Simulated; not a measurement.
## Ga2O2 bilayer (AB) in a perpendicular field

Aim: how the Ga2O2 bilayer (AB) screens a field along its normal, and what the field does to its bands. A positive field points along +c.

Calculated with an electronic-structure code; plane-wave DFT, LDA, built-in PAW, in the first sound run; inputs show where later runs differ.

## Step 1: The starting structure

The cell holds 8 atoms: 4 O and 4 Ga. Cell: a = 2.980 Å, b = 2.980 Å, c = 53.200 Å, α = 90.0°, β = 90.0°, γ = 120.0°. Regions: layer 1: Ga2O2, 4 atoms (2 O and 2 Ga); layer 2: Ga2O2, 4 atoms (2 O and 2 Ga). Vacuum lies along c.

## Step 2: Relaxation

The starting cell is a guess, so the in-plane lattice and the atoms are relaxed first, with the slab cut off from its images along the normal.

File input.yaml:

```yaml
crystal:
  lattice:
    - [2.9796, 0.0, 0.0]
    - [-1.4898, 2.5804092931, 0.0]
    - [0.0, 0.0, 53.1996657207]
  atoms:
    - { symbol: O, position: [0.3333333333, 0.6666666667, 0.395679178] }
    - { symbol: Ga, position: [0.0, 0.0, 0.4112792089] }
    - { symbol: Ga, position: [0.0, 0.0, 0.4571441588] }
    - { symbol: O, position: [0.3333333333, 0.6666666667, 0.4727441896] }
    - { symbol: O, position: [0.6666666667, 0.3333333333, 0.5272558104] }
    - { symbol: Ga, position: [0.3333333333, 0.6666666667, 0.5428558412] }
    - { symbol: Ga, position: [0.3333333333, 0.6666666667, 0.5887207911] }
    - { symbol: O, position: [0.6666666667, 0.3333333333, 0.604320822] }
  periodic: [true, true, false]
kpoints:
  mp_grid: { grid: [12, 12, 1] }
hamiltonian:
  xc: lda
scf:
  occupations: { method: fermi_dirac, width: 0.05 }
  convergence: { dr2_threshold: 1.0e-09 }
relax:
  f_tol: 0.004
  max_steps: 90
  cell: {}
output:
  write_potential: true
  write_density: true
  volumetric_format: npy
```

Launch:

```sh
> dft run input.yaml --threads 4 --pin off --max-ram 6144MiB --backend cpu --events-out ev --progress --plain --runs-dir out
```

Numbers of over 12 decimals in the logs are rounded to 6 here.

Output:

```text
Warning: relax.cell: scf.convergence.dr2_threshold = 1e-9 eV is looser than the 1.79696176891e-10 eV advised for a relaxation that steers and ends on the stress (1e-10 eV for each atom of the cell: 8, times the square of relax.cell.stress_2d_tol = 0.05 N/m over 21.1 Å (the atoms' height at the walk's start and 5 Å past either face), 2.370e-2 GPa, over a crystal's default 0.05). What an SCF threshold leaves in a stress goes as its square root, and in the free energy as the threshold itself, and one threshold admits the most on a small cell: [figures from the program's tests cut] Set scf.convergence.dr2_threshold to 1.79696176891e-10 eV or tighter. [rest of the remark cut]
Engine: dft, x86_64-unknown-linux-gnu
Pseudopotentials: kind: paw
Pseudopotential: O, paw, valence charge 6, recommended cutoff 420 eV (normal), O.paw
Pseudopotential: Ga, paw, valence charge 13, recommended cutoff 420 eV (normal), Ga.paw
Functional definition: SPW92
  exchange = slater_x
  correlation = pw_c
Crystal: 8 atoms, lattice volume = 409.030 Å³
Basis set: ecut = 420 eV, 7785 PW (Γ)
Bands: 46, of which v1, the nominal top of the filled ones, is band 38 counted from 1 (37 counted from 0)
Symmetry: 6 space group operations
Space group: P3m1 (ITA 156), of the structure as read, at distance tolerance 7.4e-5 Å
k-points: 19 of 144 (time reversal used)
Non-local potential: O, projectors of the file, l = 0: 2, l = 1: 2, l = 2: 1
Non-local potential: Ga, projectors of the file, l = 0: 2, l = 1: 2, l = 2: 3, l = 3: 1
PAW form: soft (Blöchl's): semilocal exchange-correlation on the pseudo side does not see the compensation charge
PAW frozen core: O, regenerated for the run's functional, and the local potential with it (the file was generated under x = pbe(κ = 0.804, μ = 0.219515), c = pbe(β = 0.066725))
PAW frozen core: Ga, regenerated for the run's functional, and the local potential with it (the file was generated under x = pbe(κ = 0.804, μ = 0.219515), c = pbe(β = 0.066725))
PAW one-centre angular grid: O, 110 points (default); XC on 64 Gauss nodes
PAW one-centre angular grid: Ga, 590 points (default); XC on 64 Gauss nodes
Initial density: superposition of atomic densities (neutral atoms: chi_scale 0, normalization atom), corrected by the library's trained network
Initial wavefunctions: pseudopotential atomic-orbital guess
Functional: x = slater, c = lda
SCF iter   1: F=—  HF=-17050.528197 eV  |F-HF|=—  |Δ(HF+E_count)|=         —  Δρ=1.09e-2  dr2=5.34e-1  ethr=1.77e-3  ⟨swp⟩=11.3  Hψ=5302  notcnv=0  defer=12
preconditioner: auto → Resta (q_TF=auto, 2.061 Å⁻¹)  ε∞=2.0  [insulator: Δε(μ)=1.899 eV  Ē_g=16.385 eV  σ=0.050 eV  W_gap=1.00  n_scr=34 (ndim 8)  ℏωp=16.0 eV  f_vac=0.738  D(μ)=0.00/eV (n_scr^D=0)  ε∞_Penn≈2.0  vacuum switching on, ρ_ref=1.9e-2 e/Å³]
SCF iter   2: F=—  HF=-17050.469271 eV  |F-HF|=—  |Δ(HF+E_count)|=   5.89e-2  Δρ=7.65e-3  dr2=2.98e-1  ethr=7.02e-4  ⟨swp⟩=3.8  Hψ=2000  notcnv=0  defer=62
SCF iter   3: F=—  HF=-17050.415961 eV  |F-HF|=—  |Δ(HF+E_count)|=   5.33e-2  Δρ=1.70e-3  dr2=1.64e-2  ethr=3.91e-4  ⟨swp⟩=3.2  Hψ=1546  notcnv=0  defer=62
SCF iter   4: F=—  HF=-17050.413536 eV  |F-HF|=—  |Δ(HF+E_count)|=   2.43e-3  Δρ=9.82e-4  dr2=4.52e-3  ethr=2.16e-5  ⟨swp⟩=2.5  Hψ=1841  notcnv=0  defer=62
SCF iter   5: F=—  HF=-17050.413069 eV  |F-HF|=—  |Δ(HF+E_count)|=   4.67e-4  Δρ=3.76e-4  dr2=3.46e-4  ethr=5.95e-6  ⟨swp⟩=2.7  Hψ=1322  notcnv=0  defer=62
SCF iter   6: F=—  HF=-17050.413143 eV  |F-HF|=—  |Δ(HF+E_count)|=   7.49e-5  Δρ=8.78e-5  dr2=1.90e-5  ethr=4.55e-7  ⟨swp⟩=2.9  Hψ=1741  notcnv=0  defer=62
SCF iter   7: F=—  HF=-17050.413151 eV  |F-HF|=—  |Δ(HF+E_count)|=   7.88e-6  Δρ=5.77e-5  dr2=2.83e-5  ethr=2.50e-8  ⟨swp⟩=3.8  Hψ=2211  notcnv=0  defer=62
SCF iter   8: F=—  HF=-17050.413147 eV  |F-HF|=—  |Δ(HF+E_count)|=   4.63e-6  Δρ=2.46e-5  dr2=4.86e-6  ethr=2.50e-8  ⟨swp⟩=2.5  Hψ=1228  notcnv=0  defer=62
SCF iter   9: F=—  HF=-17050.413178 eV  |F-HF|=—  |Δ(HF+E_count)|=   3.14e-5  Δρ=6.73e-6  dr2=2.50e-7  ethr=6.39e-9  ⟨swp⟩=2.8  Hψ=1624  notcnv=0  defer=62
SCF iter  10: F=—  HF=-17050.413178 eV  |F-HF|=—  |Δ(HF+E_count)|=   3.60e-8  Δρ=2.80e-6  dr2=2.40e-8  ethr=3.29e-10  ⟨swp⟩=3.3  Hψ=1897  notcnv=0  defer=62
SCF iter  11: F=—  HF=-17050.413178 eV  |F-HF|=—  |Δ(HF+E_count)|=   2.11e-9  Δρ=1.31e-6  dr2=6.33e-9  ethr=3.16e-11  ⟨swp⟩=3.4  Hψ=2008  notcnv=0  defer=62
SCF iter  12: F=-17050.413178 eV  HF=-17050.413178 eV  |F-HF|=1.09e-10  |Δ(HF+E_count)|=   1.10e-9  Δρ=3.95e-7  dr2=6.89e-10  ethr=1.32e-12  ⟨swp⟩=10.2  Hψ=7795  notcnv=0
SCF 1 converged in 12 iterations: F = -17050.413178 eV  dr2 = 6.89e-10
  greatest PAW one-centre occupation: 0.996 electrons in one spin orbital (limit 2), on the Ga atom at site 6 (counted from 0), in its partial waves of l = 2
relax step   1: F+E_penalty+E_count = -17050.41317797 eV  Δ(F+E_penalty+E_count) = +0.000e0 eV  max|allowed force component| = 1.095e0 eV/Å  Δτ_max = 0.0000 Å  P = -0.084 N/m  Ω = 409.030 Å³  fix = [c, alpha, beta]  reactions: c +0.000 N/m  (12 SCF iters, accepted)
Crystal: 8 atoms, lattice volume = 424.932 Å³
Basis set: ecut = 420 eV, 8193 PW (Γ)
Initial density: handed on by an earlier stage of this run
Initial wavefunctions: those handed on with the density
iter 1 solved again at ethr=4.30e-4 eV; its pass at ethr=3.10e-3 eV (dr2=3.27e-1 eV) is discarded
SCF iter   1: F=—  HF=-17050.719819 eV  |F-HF|=—  |Δ(HF+E_count)|=         —  Δρ=1.19e-2  dr2=3.26e-1  ethr=4.30e-4  ⟨swp⟩=2.8  Hψ=5743  notcnv=0
preconditioner: auto → Resta (q_TF=auto, 2.048 Å⁻¹)  ε∞=1.9  [insulator: Δε(μ)=1.727 eV  Ē_g=16.528 eV  σ=0.050 eV  W_gap=1.00  n_scr=34 (ndim 8)  ℏωp=15.7 eV  f_vac=0.746  D(μ)=0.00/eV (n_scr^D=0)  ε∞_Penn≈1.9  vacuum switching on, ρ_ref=2.0e-2 e/Å³]
SCF iter   2: F=—  HF=-17050.630732 eV  |F-HF|=—  |Δ(HF+E_count)|=   8.91e-2  Δρ=5.99e-3  dr2=7.04e-2  ethr=4.29e-4  ⟨swp⟩=3.8  Hψ=1605  notcnv=0  defer=2
SCF iter   3: F=—  HF=-17050.641801 eV  |F-HF|=—  |Δ(HF+E_count)|=   1.11e-2  Δρ=4.13e-3  dr2=1.65e-1  ethr=9.26e-5  ⟨swp⟩=4.5  Hψ=2107  notcnv=0  defer=11  recentre
SCF iter   4: F=—  HF=-17050.620499 eV  |F-HF|=—  |Δ(HF+E_count)|=   2.13e-2  Δρ=1.19e-3  dr2=3.71e-3  ethr=9.26e-5  ⟨swp⟩=3.3  Hψ=1442  notcnv=0  defer=62
SCF iter   5: F=—  HF=-17050.619766 eV  |F-HF|=—  |Δ(HF+E_count)|=   7.34e-4  Δρ=1.90e-4  dr2=1.66e-4  ethr=4.88e-6  ⟨swp⟩=3.6  Hψ=1915  notcnv=0  defer=62
SCF iter   6: F=—  HF=-17050.619727 eV  |F-HF|=—  |Δ(HF+E_count)|=   3.87e-5  Δρ=5.55e-5  dr2=1.15e-5  ethr=2.18e-7  ⟨swp⟩=3.3  Hψ=2016  notcnv=0  defer=62
[...]
relax step   4: F+E_penalty+E_count = -17050.64625913 eV  Δ(F+E_penalty+E_count) = +1.482e-2 eV  max|allowed force component| = 1.541e-1 eV/Å  Δτ_max = 0.1952 Å  P = +0.848 N/m  Ω = 422.625 Å³  energy of the carried Pulay correction = -1.446e-2 eV  fix = [c, alpha, beta]  (12 SCF iters, rejected (line search))
[...]
relax step   5: F+E_penalty+E_count = -17050.66704320 eV  Δ(F+E_penalty+E_count) = -5.967e-3 eV  max|allowed force component| = 2.361e-2 eV/Å  Δτ_max = 0.0446 Å  P = -0.058 N/m  Ω = 422.424 Å³  energy of the carried Pulay correction = -1.425e-2 eV  fix = [c, alpha, beta]  reactions: c -0.000 N/m  (12 SCF iters, accepted)
[...]
relax step   6: F+E_penalty+E_count = -17050.66763373 eV  Δ(F+E_penalty+E_count) = -5.905e-4 eV  max|allowed force component| = 1.470e-2 eV/Å  Δτ_max = 0.0222 Å  P = +0.142 N/m  Ω = 422.376 Å³  energy of the carried Pulay correction = -1.420e-2 eV  fix = [c, alpha, beta]  reactions: c +0.000 N/m  (11 SCF iters, accepted)
[...]
relax step   7: F+E_penalty+E_count = -17050.66752956 eV  Δ(F+E_penalty+E_count) = +1.042e-4 eV  max|allowed force component| = 6.526e-4 eV/Å  Δτ_max = 0.0021 Å  P = +0.001 N/m  Ω = 422.504 Å³  energy of the carried Pulay correction = -1.434e-2 eV  fix = [c, alpha, beta]  reactions: c +0.000 N/m  (7 SCF iters, accepted)
[...]
relax step   8: F+E_penalty+E_count = -17050.68429586 eV  Δ(F+E_penalty+E_count) = -1.677e-2 eV  max|allowed force component| = 2.204e-3 eV/Å  Δτ_max = 0.0000 Å  P = +0.362 N/m  Ω = 422.504 Å³  fix = [c, alpha, beta]  reactions: c +0.000 N/m  stress off target by 3.62e-1 N/m on what of the cell is left free  SCF on the basis re-selected at this cell (its energy is not comparable with the rows above)  (7 SCF iters)
[...]
relax step   9: F+E_penalty+E_count = -17050.68361643 eV  Δ(F+E_penalty+E_count) = +6.794e-4 eV  max|allowed force component| = 3.577e-3 eV/Å  Δτ_max = 0.0047 Å  P = -0.036 N/m  Ω = 423.292 Å³  energy of the carried Pulay correction = -8.180e-4 eV  fix = [c, alpha, beta]  reactions: c -0.000 N/m  (8 SCF iters, accepted)
iter 1 solved again at ethr=1.91e-7 eV; its pass at ethr=3.10e-3 eV (dr2=1.45e-4 eV) is discarded
SCF iter   1: F=—  HF=-17050.682007 eV  |F-HF|=—  |Δ(HF+E_count)|=         —  Δρ=8.46e-5  dr2=6.92e-7  ethr=1.91e-7  ⟨swp⟩=5.9  Hψ=8953  notcnv=0
preconditioner: auto → Resta (q_TF=auto, 2.049 Å⁻¹)  ε∞=1.9  [insulator: Δε(μ)=1.510 eV  Ē_g=16.560 eV  σ=0.050 eV  W_gap=1.00  n_scr=34 (ndim 8)  ℏωp=15.7 eV  f_vac=0.754  D(μ)=0.00/eV (n_scr^D=0)  ε∞_Penn≈1.9  vacuum switching on, ρ_ref=2.0e-2 e/Å³]
SCF iter   2: F=—  HF=-17050.683473 eV  |F-HF|=—  |Δ(HF+E_count)|=   1.47e-3  Δρ=4.24e-5  dr2=1.99e-7  ethr=9.10e-10  ⟨swp⟩=3.9  Hψ=2379  notcnv=0
SCF iter   3: F=—  HF=-17050.684369 eV  |F-HF|=—  |Δ(HF+E_count)|=   8.96e-4  Δρ=9.36e-6  dr2=1.54e-7  ethr=2.62e-10  ⟨swp⟩=3.2  Hψ=1898  notcnv=0
SCF iter   4: F=—  HF=-17050.684470 eV  |F-HF|=—  |Δ(HF+E_count)|=   1.01e-4  Δρ=7.36e-7  dr2=1.21e-9  ethr=2.02e-10  ⟨swp⟩=3.8  Hψ=2136  notcnv=0  defer=1
SCF iter   5: F=-17050.684472 eV  HF=-17050.684472 eV  |F-HF|=1.97e-7  |Δ(HF+E_count)|=   2.59e-6  Δρ=2.63e-7  dr2=4.56e-10  ethr=1.32e-12  ⟨swp⟩=19.9  Hψ=8276  notcnv=0
SCF 10 converged in 5 iterations: F = -17050.684472 eV  dr2 = 4.56e-10
relax step  10: F+E_penalty+E_count = -17050.68447235 eV  Δ(F+E_penalty+E_count) = -8.559e-4 eV  max|allowed force component| = 3.486e-3 eV/Å  Δτ_max = 0.0000 Å  P = -0.026 N/m  Ω = 423.292 Å³  fix = [c, alpha, beta]  reactions: c -0.000 N/m  stress off target by 2.60e-2 N/m on what of the cell is left free  SCF on the basis re-selected at this cell (its energy is not comparable with the rows above)  (5 SCF iters)
basis re-selected at this cell: Δ(F+E_penalty+E_count) = -8.559e-4 eV, ΔP = +0.010 N/m vs the last step (what re-selecting the basis moved, of the pressure what is left beyond the Pulay correction that the steps carried, after the strain that the cell walked since its last selection, with what the two solves' SCF thresholds leave and, on support functions, any second-order correction that the steps lacked; it is no m [...]
WARN: The output density's exchange-correlation potential varies sharply where the density is thin. Do not read a vacuum level from v_tot or v_xc, or from such a field of the output density. On a cell that repeats whose density bears no net charge and no dipole along the vacuum's axis use v_es (v_loc + v_h of the components); under efield.dipole_correction with no amplitude use v_es + v_field, which holds any externa [...]
SCF converged after 5 iterations
Free energy (F): -17050.684472 eV
Harris-Foulkes:  -17050.684472 eV  (|F-HF|=1.97e-7)
Internal energy: -17050.684472 eV  (E = F + TS)
E sigma→0 (E₀):  -17050.684472 eV
Entropy (-TS):   -0.000000 eV (-0.000 meV/atom)
Fermi energy:    -6.258443 eV
--- Per-component energies (eV) ---
  E_band       = -1333.683161
  E_kinetic    = 1163.289723
  E_local      = -616959.164725  (includes V_loc(G=0)·N_el)
  E_nonlocal   = 1921.509581
  E_hartree    = 307486.327115
  E_xc         = -562.709716
  E_vxc        = -604.574644  (∫ρ·V_xc dr)
  E_paw        = -8254.528800  (= ΣΔE_a)
  E_vpaw       = -1827.418180  (= ΣTr[D̂ρ^β])
  E_aug_tail   = 0.009508  (compensation charges beyond the density's cutoff)
  E_ewald      = 298147.281237
  E_core_change = 7.301606  (= ΣΔE_core)
  E_smearing   = -0.000000  (= −TS)
  E_closure    = 0.000000  (closes the sum)
  Σ components = -17050.684472   (vs F -17050.684472, Δ=0.00e0)
--- Forces (eV/Å), atoms counted from 1 ---
  atom   1  O      0.00000000    -0.00000000    -0.00227836
  atom   2  Ga     0.00000000    -0.00000000    -0.00265027
  atom   3  Ga     0.00000000    -0.00000000     0.00289515
  atom   4  O      0.00000000    -0.00000000     0.00266983
  atom   5  O      0.00000000    -0.00000000    -0.00203922
  atom   6  Ga     0.00000000    -0.00000000    -0.00348800
  atom   7  Ga     0.00000000    -0.00000000     0.00260552
  atom   8  O      0.00000000    -0.00000000     0.00227235
  max |Σ_I F_I| component: 1.30e-5 eV/Å
--- 2D stress c σ (N/m, compression-positive) ---
       -0.026035      -0.000000       0.000000
       -0.000000      -0.026035      -0.000000
        0.000000      -0.000000      -0.000000
  P = ½ c Tr σ = -0.0260 N/m
--- Band table (eV; the first three rows and the last of 19) ---
  k-point 0: bands = [... 34 lower, -9.1670, -9.1670, -8.2451, -7.4443, -5.5890, -4.9277, -2.4943, -2.2291, ... 4 higher]
  k-point 1: bands = [... 34 lower, -9.3109, -9.2476, -7.9987, -7.3421, -5.1561, -4.5891, -2.2235, -1.9332, ... 4 higher]
  k-point 2: bands = [... 34 lower, -9.5319, -9.4615, -7.6827, -7.2162, -4.2404, -3.8194, -1.6458, -1.2847, ... 4 higher]
  k-point 18: bands = [... 34 lower, -9.5582, -9.3674, -7.3026, -7.0989, -3.5115, -3.3370, -1.4529, -1.2554, ... 4 higher]
  the weakly bound empty levels are not read free of the cell's end (no_gap_told)
--- Relaxed structure (8 steps of the walk, 7 accepted, 2 SCFs on fresh bases) ---
  F+E_penalty+E_count = -17050.68447235 eV   max|allowed force component| = 3.486e-3 eV/Å   (the final SCF, on the basis selected at the relaxed cell)
  cell:  # Å, volume = 423.2921 Å³
    - [3.031100, 0, 0]
    - [-1.515550, 2.625010, 0]
    - [0, 0, 53.1996657207]
  atoms:
    - { symbol: O, position: [0.333333, 0.666667, 0.404313] }
    - { symbol: Ga, position: [-1.8503717076008884e-17, -3.238150488543893e-17, 0.417790] }
    - { symbol: Ga, position: [-1.850371707600888e-17, -3.2381504885438916e-17, 0.463741] }
    - { symbol: O, position: [0.333333, 0.666667, 0.477192] }
    - { symbol: O, position: [0.666667, 0.333333, 0.522854] }
    - { symbol: Ga, position: [0.333333, 0.666667, 0.536241] }
    - { symbol: Ga, position: [0.333333, 0.666667, 0.582195] }
    - { symbol: O, position: [0.666667, 0.333333, 0.595674] }
```

The job ended after 70 s (4 threads of Intel Xeon Platinum 8488C (Sapphire Rapids), shared host; peak memory 0.99 GiB; 4.6 min of CPU time).

Relaxation path:

```tsv
step	energy less that of the first step (eV)	largest force component (eV/Å)	volume (Å³)
1	0.0000	1.0954	409.03
2	-0.2066	0.3424	424.93
3	-0.2479	0.1030	423.83
4	-0.2331	0.1541	422.62
5	-0.2539	0.0236	422.42
6	-0.2545	0.0147	422.38
7	-0.2544	0.0007	422.50
8*	-0.2711	0.0022	422.50
9	-0.2704	0.0036	423.29
10*	-0.2713	0.0035	423.29
```

Relaxation steps marked * repeat the geometry before them on a plane-wave basis chosen anew for their cell, so energy and pressure can jump there. Relaxation step 4 was tried and not accepted.

The run keeps the 6 symmetry operations that it works with, so distortions that break them were not tested.

```tsv
cell as run	before	after	change
a (Å)	2.980	3.031	+1.7 %
b (Å)	2.980	3.031	+1.7 %
```

The atoms that moved most (Å, along periodic axes as changes of fractional coordinates times the final cell, across vacuum about the mean position):

```tsv
atom	dx	dy	dz	length
O8	0.000	0.000	-0.460	0.460
O1	0.000	0.000	0.459	0.459
Ga6	0.000	0.000	-0.352	0.352
Ga3	0.000	0.000	0.351	0.351
Ga7	0.000	0.000	-0.347	0.347
Ga2	0.000	0.000	0.346	0.346
O4	0.000	0.000	0.237	0.237
O5	0.000	0.000	-0.234	0.234
```

The lattice constant a goes from 2.980 to 3.031 Å.

(Part 1 of 4 ends here.)

[Logs are printed without paths, hosts, clocks, repeated set-up lines and the standing remarks that a program may print on its own settings, such as how far it seeks lower states.]

[Hosts, paths, dates, database ids (printed as entryN), source tags and the programs' standing remarks are cut or masked in the printed files.]

[Maps of the electrostatic potential energy from the program leave out the sawtooth potential of an applied field or a dipole correction, so their vacuum need not be flat; planar profiles and work functions include it.]
